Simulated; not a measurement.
Entries from a set of simulations; values are calculated unless marked as measured.

```
! title: Lattice dynamics of ZrGe (model cell, started as NiAs type)
! method: DFT LDA, scalar-relativistic, plane waves, PAW
! program: unnamed code
! settings of one run: cutoff 420 eV, 12×12×6 k-mesh, 3×3×1 q-mesh, Methfessel-Paxton occupations, smearing width 0.15 eV
! cost: 5 runs, 6.2 min in all on 4 threads of AMD EPYC 7R32 (Zen 2), shared host (the runs of this entry)
! notes: The structure was built from a prototype and need not be the compound’s stable phase. The q mesh is too sparse to interpolate, so only the solved wavevectors are given. With no gap, or one that is small against the smearing, the frequencies hang on the k mesh and the smearing, most of all near Kohn anomalies. The starting cell was built on a prototype and not taken from a measurement, so the phase need not exist. These are harmonic frequencies at zero temperature: anharmonic shifts, linewidths and thermal expansion are left out.
! space group after relaxation (within 0.01 Å): P6_3/mmc
! volume per atom: 20.3 Å³
! electronic character: no gap on this mesh
! highest optical mode at the zone centre (no LO-TO term): 262 cm⁻¹
! lowest optical zone-centre mode: 136 cm⁻¹
! lowest mode on the q mesh (acoustic modes at Γ apart): 73.0 cm⁻¹
! imaginary modes on the 3×3×1 q mesh: none
CELL_PARAMETERS angstrom
3.73347 0.00000 0.00000
-1.86674 3.23328 0.00000
0.00000 0.00000 6.73275
ATOMIC_POSITIONS crystal
Zr 0.00000 0.00000 0.00000
Zr 0.00000 0.00000 0.50000
Ge 0.33333 0.66667 0.25000
Ge 0.66667 0.33333 0.75000
```

[Logs are printed without paths, hosts, clocks, repeated set-up lines and the standing remarks that a program may print on its own settings, such as how far it seeks lower states.]

[Hosts, paths, dates, database ids (printed as entryN), source tags and the programs' standing remarks are cut or masked in the printed files.]
